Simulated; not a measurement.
# Phonon-limited resistivity of CeFe2 (Fd-3m), part 2 of 4

Aim: how strongly do electrons couple to phonons in CeFe2 (Fd-3m), and what resistivity does that give?

DFT PBEsol, scalar-relativistic, plane waves, PAW, the trivalent lanthanide norm-conserving with 4f in the core; PAW set nc+soft_1.

So far. Step 2 (Quick single point): The start is at 2.6 GPa on this mesh and has no gap. Step 3 (Relaxation): The largest force is now zero by symmetry and the largest stress component 0.0090 GPa, small enough for phonons. The relaxed cell has a = 7.384 Å (conventional setting).

### 4. Phonons: q 2×2×2, k 4×4×4

Couplings are defined for a stable lattice alone, so phonons come first.

Contents of input.yaml:

```yaml
crystal:
  lattice:
    - [0.0, 3.691983993, 3.691983993]
    - [3.691983993, 0.0, 3.691983993]
    - [3.691983993, 3.691983993, 0.0]
  atoms:
    - { symbol: Ce, position: [0.0, 0.0, 0.0], spin: -0.27 }
    - { symbol: Ce, position: [0.25, 0.25, 0.25], spin: -0.27 }
    - { symbol: Fe, position: [0.625, 0.625, 0.625], spin: 2.39 }
    - { symbol: Fe, position: [0.125, 0.625, 0.625], spin: 2.39 }
    - { symbol: Fe, position: [0.625, 0.625, 0.125], spin: 2.39 }
    - { symbol: Fe, position: [0.625, 0.125, 0.625], spin: 2.39 }
kpoints:
  mp_grid: { grid: [4, 4, 4] }
hamiltonian:
  xc: pbesol
  pseudopotentials:
    kind: paw
    paw:
      Ce: "pseudopotentials/pbe/nc/lanthanide_3plus/Ce.nc.paw"
      folder: soft_1
    xc_functional: pbe
scf:
  occupations: { method: gaussian, width: 0.15 }
output:
  eigenvalues: true
  populations: true
magnetization:
  spin_polarized: true
phonons:
  method: dfpt
  qmesh: [2, 2, 2]
  temperatures: { t_max: 1000, t_step: 50 }
  qpath:
    path:
      - [[0.0, 0.0, 0.0], [0.5, 0.0, 0.5], [0.625, 0.25, 0.625]]
      - [[0.375, 0.375, 0.75], [0.0, 0.0, 0.0], [0.5, 0.5, 0.5], [0.5, 0.25, 0.75], [0.5, 0.0, 0.5]]
    npoints: 10
```

Launch:

```
$ dft run input.yaml --threads 8 --pin off --max-ram 20480MiB --backend cpu --events-out ev --progress --plain --runs-dir out
```

Numbers of over 12 decimals in the logs are rounded to 6 here.

The program printed:

```text
Warning: phonons: the dynamical matrix that this run interpolates holds no multipole term above the dipole-dipole one, and a site of this crystal is no centre of inversion, so its interpolated transverse optical and acoustic branches and sound speeds can stay off near Gamma, and the density of states and the thermodynamics with them. What a run solves at a wave vector of phonons.qpoints, Gamma apart, where the deck admits one, is free of this, and under fd what a larger phonons.supercell samples
[...]
Crystal: 6 atoms, lattice volume = 100.649 Å³
Basis set: ecut = 653.07327 eV, 3839 PW (Γ), exchange–correlation on 96×96×96 points (8 copies of the dense FFT grid, shifted against one another)
Bands: 58, of which v1, the nominal top of the filled ones, is band 43 counted from 1 (42 counted from 0)
Symmetry: 48 space group operations
[...]
k-points: 8 of 64
[...]
Starting moments: Σ|m| = 10.1 μB on 6 of 6 sites
[...]
SCF 1 converged in 14 iterations: F = -19735.627959 eV  dr2 = 2.48e-8
[...]
a single point of the input's cell can leave the moments in the input for a lower state (scf.lower_state_search): this run first made a single point of its cell. This run's own SCFs start from the density of the state that the single point found, with the moments in the input. The single point stayed on the moments in the input.
[...]
Stability of the state it starts from, as read at its close in the collinear treatment: not read negative (Ritz values of 1 − χ₀K, real part plus size of imaginary part, from 0.65 to 0.79, by its mixing steps under the symmetry group of the SCF that read it); its run was given moments
[...]
SCF iter   6: F=-19735.627959 eV  HF=-19735.627959 eV  |F-HF|=7.28e-12  |Δ(HF+E_count)|=  1.82e-11  Δρ=3.45e-8 (↑2.26e-8 ↓3.45e-8)  dr2=1.64e-12  dr2_m=1.65e-13  M=7.307 μB ∫|m|=9.659 μB  ethr=1.00e-12  ⟨swp⟩=3.9  Hψ=3435  notcnv=0
SCF 2 converged in 6 iterations: F = -19735.627959 eV  dr2 = 1.64e-12
[...]
SCF iter   1: F=—  HF=-19735.627829 eV  |F-HF|=—  |Δ(HF+E_count)|=         —  Δρ=9.47e-7 (↑6.11e-7 ↓9.47e-7)  dr2=2.64e-9  dr2_m=3.67e-11  M=7.307 μB ∫|m|=9.659 μB  β_m=0.30  ethr=6.66e-8  ⟨swp⟩=4.1  Hψ=5556  notcnv=0
eigensolver tolerance schedule: the retry pair's looser diagonalisation over-reported the residual by 21747.02 of it (diagonalisation noise at 0.88 of the residual, at the tolerance the schedule requests for it); recorded, not acted on — ethr = c·dr2/N_el stays at c = 1.0e-1
[...]
SCF iter   2: F=—  HF=-19735.627959 eV  |F-HF|=—  |Δ(HF+E_count)|=   1.30e-4  Δρ=1.01e-6 (↑1.01e-6 ↓9.42e-7)  dr2=3.81e-9  dr2_m=3.54e-12  M=7.307 μB ∫|m|=9.659 μB  β_m=0.30  ethr=3.06e-12  ⟨swp⟩=3.4  Hψ=2299  notcnv=0
[...]
SCF iter   8: F=-19735.627959 eV  HF=-19735.627959 eV  |F-HF|=3.64e-12  |Δ(HF+E_count)|=  3.64e-12  Δρ=3.82e-8 (↑2.05e-8 ↓3.82e-8)  dr2=4.00e-12  dr2_m=8.53e-14  M=7.307 μB ∫|m|=9.659 μB  ethr=1.00e-12  ⟨swp⟩=1.6  Hψ=1159  notcnv=0
SCF 3 converged in 8 iterations: F = -19735.627959 eV  dr2 = 4.00e-12
[...]
phonons: the bands overlap, so this run is a metal and interpolates without the dipole-dipole term. If the crystal is really an insulator or semiconductor, its LO-TO splitting is missing
NSCF: frozen V_eff on 8 k-points
[...]
DFPT response loops at q = (0, 0, 0) (fractional): preconditioner auto → Kerker (q_TF=auto, 2.658 Å⁻¹) (partly filled bands, converged f_vac=0.000); β = 1.00, the filter's whole step (`scf.mixing.beta` (0.30) is not read by the response loops under this deck's `scf.mixing.preconditioner`; to damp them name `kerker` or `kerker_dos`, under which they read `scf.mixing.beta`, and type it under 1.00, their step now; both keys bind the ground state too); Broyden in place of MSR1
[...]
SCF converged after 6 iterations
Magnetization: 7.3067 μB (46.6534 up, 39.3466 down)
Absolute magnetization: 9.6592 μB (∫|ρ↑−ρ↓|, with the PAW one-centre terms)
[...]
Per-site moments (μB) at R_I (Å): [(-0.264741, 1.262758), (-0.264741, 1.262758), (2.109584, 1.076884), (2.109584, 1.076884), (2.109584, 1.076884), (2.109584, 1.076884)]
Free energy (F): -19735.627959 eV
[...]
Internal energy: -19735.565166 eV  (E = F + TS)
E sigma→0 (E₀):  -19735.596562 eV
Entropy (-TS):   -0.062793 eV (-10.465 meV/atom)
Fermi energy:    16.368723 eV
[...]
--- Band table (eV; the first three rows and the last of 16) ---
  k-point 0 ↑: bands = [... 39 lower, 15.0323, 15.0323, 15.0323, 15.0662, 15.0662, 16.2521, 16.2521, 16.2521, ... 11 higher]
  k-point 1 ↑: bands = [... 39 lower, 15.0124, 15.0635, 15.0635, 15.3573, 15.3777, 15.3777, 16.2520, 16.4503, ... 11 higher]
  k-point 2 ↑: bands = [... 39 lower, 14.5107, 14.9927, 15.0486, 15.0486, 15.2813, 15.2813, 16.2520, 16.9085, ... 11 higher]
  k-point 7 ↓: bands = [... 39 lower, 15.9977, 16.5310, 16.5310, 16.9738, 16.9738, 17.5011, 17.5011, 18.0838, ... 11 higher]
--- Phonons (Γ-DFPT): 2 representative perturbations + reference (Σ response iterations 6) ---
  ASR residual: 1.585e-5 → 0.000e0 eV/Å²; symmetrization residual: 4.296e-6 eV/Å²
  ASR residual per site (eV/Å²): 1.58e-5 1.58e-5 1.13e-5 1.13e-5 1.13e-5 1.13e-5
  Γ frequencies (cm⁻¹): 0.00 0.00 0.00 114.69 114.69 114.69 150.14 150.14 150.14 181.94 182.27 182.27 182.27 188.52 188.52 188.52 195.54 195.54
--- Phonons (arbitrary-q DFPT): 3 irreducible q on the 2×2×2 mesh ---
  q = [0.0000, 0.0000, 0.0000] (star 1, of the zone-centre solve; hermiticity 1.03e-6, symmetrization 6.68e-12): -0.00 -0.00 0.00 114.69 114.69 114.69 150.14 150.14 150.14 181.94 182.27 182.27 182.27 188.52 188.52 188.52 195.54 195.54
  q = [0.0000, 0.0000, -0.5000] (star 4, 4 solved perturbations in 108 linear systems a pass and spin channel, the states on 36 of 64 k-point pairs; hermiticity 1.54e-6, symmetrization 2.93e-11): 71.03 71.03 90.83 90.83 95.35 128.50 128.50 133.78 138.76 165.51 176.52 180.60 180.60 183.80 190.32 190.32 199.51 199.51
[...]
sum rule: each row above includes the acoustic sum rule's correction from the zone centre's row sums; it moved no ω² by more than (0.28 cm⁻¹)²
  mesh force constants: q→R imaginary residual 1.52e-17; ASR residual 1.585e-5 → 0.000e0 eV/Å²; symmetrization residual 6.217e-15 eV/Å²
  interpolated dispersion: 62 rows × 18 modes
  density of states and harmonic sums: on the 16×16×16 q-mesh, interpolated from the force constants of a 2×2×2 supercell (no non-analytic term)
  largest difference from the sums on the solved wave vectors: F 1.05e-1 eV, S 1.37e-4 and C_V 3.23e-5 eV/K
  zero-point energy: 0.161968 eV/cell   skipped modes (ω ≤ 0): 3   left out of the sums: 4.07e-5 of the cell's modes: C_V's classical limit lies that fraction below 3 k_B per atom; for a crystal, a wire or a layer, F and S can be off by more, and a phonons.interpolated_qmesh denser along its periods is the remedy for the sampling
--- Löwdin populations: 6 sites ---
  site symbol       q [e]    m [muB]
     0     Ce     11.4412    -0.6315
     1     Ce     11.4412    -0.6315
     2     Fe     15.6085     2.1797
     3     Fe     15.6085     2.1797
     4     Fe     15.6085     2.1797
     5     Fe     15.6085     2.1797
  spilling = 0.007947 (of n_electrons = 86.000000)
```

Wall time 4.1 min (8 threads of Arm Neoverse N1, shared host); peak memory 2.6 GiB.

This step gave:

```
magnetization                                                                  : 7.307 μB
absolute magnetization                                                         : 9.659 μB
site moments                                                                   : -0.2647, -0.2647, 2.110, 2.110, 2.110, 2.110 μB
zero point energy                                                              : 0.1620 eV/cell
share of imaginary modes in the plain interpolation between solved wavevectors : 0
highest frequency, solved or plainly interpolated                              : 203.7 cm⁻¹
Debye temperature (second moment)                                              : 283 K
```

Solved on the 2×2×2 mesh alone; all other wavevectors are interpolated. Phonon branches along the path, in cm⁻¹:

| point | branch 1 | branch 2 | branch 3 | branch 4 | branch 15 | branch 16 | branch 17 | branch 18 |
| --- | --- | --- | --- | --- | --- | --- | --- | --- |
| Γ | 0 | 0 | 0 | 115 | 188 | 188 | 196 | 196 |
| halfway | 47 | 47 | 89 | 112 | 188 | 196 | 196 | 201 |
| X | 81 | 81 | 108 | 108 | 190 | 190 | 202 | 202 |
| halfway | 79 | 81 | 103 | 106 | 190 | 190 | 199 | 202 |
| U | 75 | 78 | 100 | 102 | 188 | 191 | 194 | 203 |
| jump to K | 75 | 78 | 100 | 102 | 188 | 191 | 194 | 203 |
| halfway | 43 | 49 | 94 | 107 | 190 | 192 | 195 | 202 |
| Γ | 0 | 0 | 0 | 115 | 188 | 188 | 196 | 196 |
| halfway | 37 | 37 | 81 | 111 | 190 | 191 | 198 | 198 |
| L | 71 | 71 | 91 | 91 | 190 | 190 | 200 | 200 |
| halfway | 71 | 73 | 95 | 97 | 186 | 187 | 199 | 202 |
| W | 77 | 77 | 102 | 102 | 190 | 190 | 197 | 197 |
| halfway | 79 | 79 | 104 | 104 | 190 | 190 | 200 | 200 |
| X | 81 | 81 | 108 | 108 | 190 | 190 | 202 | 202 |

Among the solved wavevectors the lowest mode, translations apart, is 71 cm⁻¹, so these are real on this k mesh.

### 5. Electron–phonon run: q 2×2×2, k 4×4×4, scattering 8×8×8

A first run on coarse meshes.

Edit input.yaml of step 4 so:

```diff
@@ -38 +38,5 @@
     npoints: 10
+  electrical_resistivity:
+    mesh: [8, 8, 8]
+    temperatures: [20.0, 50.0, 80.0, 100.0, 150.0, 200.0, 273.0, 300.0, 400.0, 500.0, 600.0, 800.0]
+  electron_occupations: "off"
```

The program printed:

```text
[...]
Crystal: 6 atoms, lattice volume = 100.649 Å³
Basis set: ecut = 653.07327 eV, 3839 PW (Γ), exchange–correlation on 96×96×96 points (8 copies of the dense FFT grid, shifted against one another)
Bands: 58, of which v1, the nominal top of the filled ones, is band 43 counted from 1 (42 counted from 0)
Symmetry: 48 space group operations
[...]
k-points: 8 of 64
[...]
Starting moments: Σ|m| = 10.1 μB on 6 of 6 sites
[...]
SCF 1 converged in 14 iterations: F = -19735.627959 eV  dr2 = 2.48e-8
[...]
SCF iter   6: F=-19735.627959 eV  HF=-19735.627959 eV  |F-HF|=7.28e-12  |Δ(HF+E_count)|=  1.82e-11  Δρ=3.45e-8 (↑2.26e-8 ↓3.45e-8)  dr2=1.64e-12  dr2_m=1.65e-13  M=7.307 μB ∫|m|=9.659 μB  ethr=1.00e-12  ⟨swp⟩=3.9  Hψ=3435  notcnv=0
SCF 2 converged in 6 iterations: F = -19735.627959 eV  dr2 = 1.64e-12
[...]
SCF iter   8: F=-19735.627959 eV  HF=-19735.627959 eV  |F-HF|=3.64e-12  |Δ(HF+E_count)|=  3.64e-12  Δρ=3.82e-8 (↑2.05e-8 ↓3.82e-8)  dr2=4.00e-12  dr2_m=8.53e-14  M=7.307 μB ∫|m|=9.659 μB  ethr=1.00e-12  ⟨swp⟩=1.6  Hψ=1159  notcnv=0
SCF 3 converged in 8 iterations: F = -19735.627959 eV  dr2 = 4.00e-12
[...]
SCF iter   6: F=-19735.627959 eV  HF=-19735.627959 eV  |F-HF|=0.00e0  |Δ(HF+E_count)|=  1.82e-11  Δρ=3.43e-8 (↑2.21e-8 ↓3.43e-8)  dr2=1.59e-12  dr2_m=1.66e-13  M=7.307 μB ∫|m|=9.659 μB  ethr=1.00e-12  ⟨swp⟩=1.8  Hψ=2110  notcnv=0
SCF 4 converged in 6 iterations: F = -19735.627959 eV  dr2 = 1.59e-12
[...]
SCF converged after 6 iterations
Magnetization: 7.3067 μB (46.6534 up, 39.3466 down)
Absolute magnetization: 9.6592 μB (∫|ρ↑−ρ↓|, with the PAW one-centre terms)
[...]
Per-site moments (μB) at R_I (Å): [(-0.264741, 1.262758), (-0.264741, 1.262758), (2.109584, 1.076884), (2.109584, 1.076884), (2.109584, 1.076884), (2.109584, 1.076884)]
Free energy (F): -19735.627959 eV
[...]
Internal energy: -19735.565166 eV  (E = F + TS)
E sigma→0 (E₀):  -19735.596562 eV
Entropy (-TS):   -0.062793 eV (-10.465 meV/atom)
Fermi energy:    16.368723 eV
[...]
--- Band table (eV; the first three rows and the last of 16) ---
  k-point 0 ↑: bands = [... 39 lower, 15.0323, 15.0323, 15.0323, 15.0662, 15.0662, 16.2521, 16.2521, 16.2521, ... 11 higher]
  k-point 1 ↑: bands = [... 39 lower, 15.0124, 15.0635, 15.0635, 15.3573, 15.3777, 15.3777, 16.2520, 16.4503, ... 11 higher]
  k-point 2 ↑: bands = [... 39 lower, 14.5107, 14.9927, 15.0486, 15.0486, 15.2813, 15.2813, 16.2520, 16.9085, ... 11 higher]
  k-point 7 ↓: bands = [... 39 lower, 15.9977, 16.5310, 16.5310, 16.9738, 16.9738, 17.5011, 17.5011, 18.0838, ... 11 higher]
[...]
ASR residual: 2.136e-5 → 0.000e0 eV/Å²; symmetrization residual: 7.555e-8 eV/Å²
  ASR residual per site (eV/Å²): 2.14e-5 2.14e-5 1.78e-5 1.78e-5 1.78e-5 1.78e-5
[...]
--- Phonons (arbitrary-q DFPT): 3 irreducible q on the 2×2×2 mesh ---
[...]
interpolated dispersion: 62 rows × 18 modes
[...]
--- Electrical resistivity: potentials and phonons of a 2×2×2 supercell ---
  scattering by harmonic phonons alone, with no dipole-dipole term; scattering by other electrons, impurities, surfaces and spin disorder is left out, and so is spin–orbit coupling
  the resistivity is that of a variational response, whose dependence on the energy is improved iteratively
  at the Fermi level of each mesh (of a tensor a third of its trace):
           mesh   spin    states/(eV spin)  plasma energy (eV)         λ      λ_tr    ħω_log (meV)
          8×8×8     up              1.5869              2.6128    0.2512    0.2667          14.348
          8×8×8   down              5.7025              2.6056    0.7131    0.7383          16.307
          4×4×4     up              1.4162              2.1153    0.2532    0.2652          13.816
          4×4×4   down              4.2264              2.3829    0.5191    0.5431          16.324
  resistivity on the deck's mesh, µΩ·cm:
     T (K)       trace/3  mesh converged            xx            yy            zz    lowest order   relaxation time
     20.00     9.6301e-2              no     9.6301e-2     9.6301e-2     9.6301e-2       1.6444e-1         1.0378e-1
     50.00      1.9033e0              no      1.9033e0      1.9033e0      1.9033e0        2.3583e0          1.8960e0
     80.00      5.5439e0              no      5.5439e0      5.5439e0      5.5439e0        6.0961e0          5.4776e0
    100.00      8.2478e0              no      8.2478e0      8.2478e0      8.2478e0        8.7657e0          8.1425e0
    150.00      1.4901e1              no      1.4901e1      1.4901e1      1.4901e1        1.5373e1          1.4711e1
    200.00      2.1267e1              no      2.1267e1      2.1267e1      2.1267e1        2.1824e1          2.1003e1
    273.00      3.0277e1              no      3.0277e1      3.0277e1      3.0277e1        3.1124e1          2.9915e1
    300.00      3.3557e1              no      3.3557e1      3.3557e1      3.3557e1        3.4547e1          3.3160e1
    400.00      4.5499e1              no      4.5499e1      4.5499e1      4.5499e1        4.7144e1          4.4976e1
    500.00      5.7097e1              no      5.7097e1      5.7097e1      5.7097e1        5.9550e1          5.6443e1
    600.00      6.8352e1              no      6.8352e1      6.8352e1      6.8352e1        7.1731e1          6.7553e1
    800.00      8.9991e1              no      8.9991e1      8.9991e1      8.9991e1        9.5524e1          8.8868e1
  mean free path at 20 K (of a tensor a third of its trace): 1878 nm by what each carries, 1158 by the Fermi surface alone
  Hall coefficient in a weak field at 20 K (a third of the trace): 3.536e-10 m³/C (as a tensor it moves by 5.2 % between the two finest meshes); by each state's relaxation time: 3.487e-10 m³/C; by a constant relaxation time: 2.151e-10 m³/C
[...]
the resistivity times a path that all electrons share, by the Fermi surface of the deck's mesh alone (a third of the trace): 1.115e-15 Ω·m²
  not converged in the mesh (λ; λ_tr; the resistivity at 20 K by 2.11 %; the resistivity at 50 K by 26.34 %; the resistivity at 80 K by 27.21 %; the resistivity at 100 K by 26.99 %; the resistivity at 150 K by 26.57 %; the resistivity at 200 K by 26.65 %; the resistivity at 273 K by 27.52 %; the resistivity at 300 K by 27.92 %; the resistivity at 400 K by 29.42 %; the resistivity at 500 K by 30.02 %; the resistivity  [...]
  vibrations of 8 cells: unjudged by the run; compare a larger repeat
  the changes of the potential over all sites missed a rigid shift's by 0.00 % (the site terms' by 0.04 %)
  between the force constants' wavevectors the phonons are obtained by Fourier interpolation alone: phonons.electron_occupations is off
--- Löwdin populations: 6 sites ---
  site symbol       q [e]    m [muB]
     0     Ce     11.4412    -0.6315
     1     Ce     11.4412    -0.6315
     2     Fe     15.6085     2.1797
     3     Fe     15.6085     2.1797
     4     Fe     15.6085     2.1797
     5     Fe     15.6085     2.1797
  spilling = 0.007947 (of n_electrons = 86.000000)
```

It took 7.5 min on 8 threads; peak memory 2.6 GiB.

This step gave:

```
resistivity at 300 K                            : 33.56 μΩ cm
resistivity times mean free path                : 11.15, 11.15, 11.15 × 10⁻¹⁶ Ω m² (xx, yy, zz)
coupling constant λ, spin up                    : 0.2512
coupling constant λ, spin down                  : 0.7131
log mean phonon energy ħω_log, spin up          : 14.35 meV
log mean phonon energy ħω_log, spin down        : 16.31 meV
density of states at the Fermi level, spin up   : 1.587 states/eV a spin and cell
density of states at the Fermi level, spin down : 5.703 states/eV a spin and cell
transport coupling constant λ_tr, spin up       : 0.2667, 0.2667, 0.2667 (xx, yy, zz)
transport coupling constant λ_tr, spin down     : 0.7383, 0.7383, 0.7383 (xx, yy, zz)
Drude plasma energy, spin up                    : 2.613, 2.613, 2.613 eV (xx, yy, zz)
Drude plasma energy, spin down                  : 2.606, 2.606, 2.606 eV (xx, yy, zz)
```

Resistivity, by row:

| T (K) | ρ_xx (μΩ cm) | ρ_yy | ρ_zz | ρ by Ziman's lowest order, mean | ρ by relaxation times, mean | within 2 % of the coarser mesh |
| --- | --- | --- | --- | --- | --- | --- |
| 20 | 0.0963 | 0.0963 | 0.0963 | 0.1644 | 0.1038 | no |
| 50 | 1.903 | 1.903 | 1.903 | 2.358 | 1.896 | no |
| 80 | 5.544 | 5.544 | 5.544 | 6.096 | 5.478 | no |
| 100 | 8.248 | 8.248 | 8.248 | 8.766 | 8.142 | no |
| 150 | 14.9 | 14.9 | 14.9 | 15.37 | 14.71 | no |
| 200 | 21.27 | 21.27 | 21.27 | 21.82 | 21 | no |
| 273 | 30.28 | 30.28 | 30.28 | 31.12 | 29.91 | no |
| 300 | 33.56 | 33.56 | 33.56 | 34.55 | 33.16 | no |
| 400 | 45.5 | 45.5 | 45.5 | 47.14 | 44.98 | no |
| 500 | 57.1 | 57.1 | 57.1 | 59.55 | 56.44 | no |
| 600 | 68.35 | 68.35 | 68.35 | 71.73 | 67.55 | no |
| 800 | 89.99 | 89.99 | 89.99 | 95.52 | 88.87 | no |

By its own test the run is not converged in the mesh. λ = 0.613 and 33.6 μΩ cm at 300 K. The run's own test puts 28 % between its two finest meshes on the component of the resistivity at 300 K that moves most, so it is not converged. By the run's own test λ of one spin channel moves by 27 % between its two finest scattering meshes.

[end of part 2 of 4]

[Logs are printed without paths, hosts, clocks, repeated set-up lines and the standing remarks that a program may print on its own settings, such as how far it seeks lower states.]

[Hosts, paths, dates, database ids (printed as entryN), source tags and the programs' standing remarks are cut or masked in the printed files.]
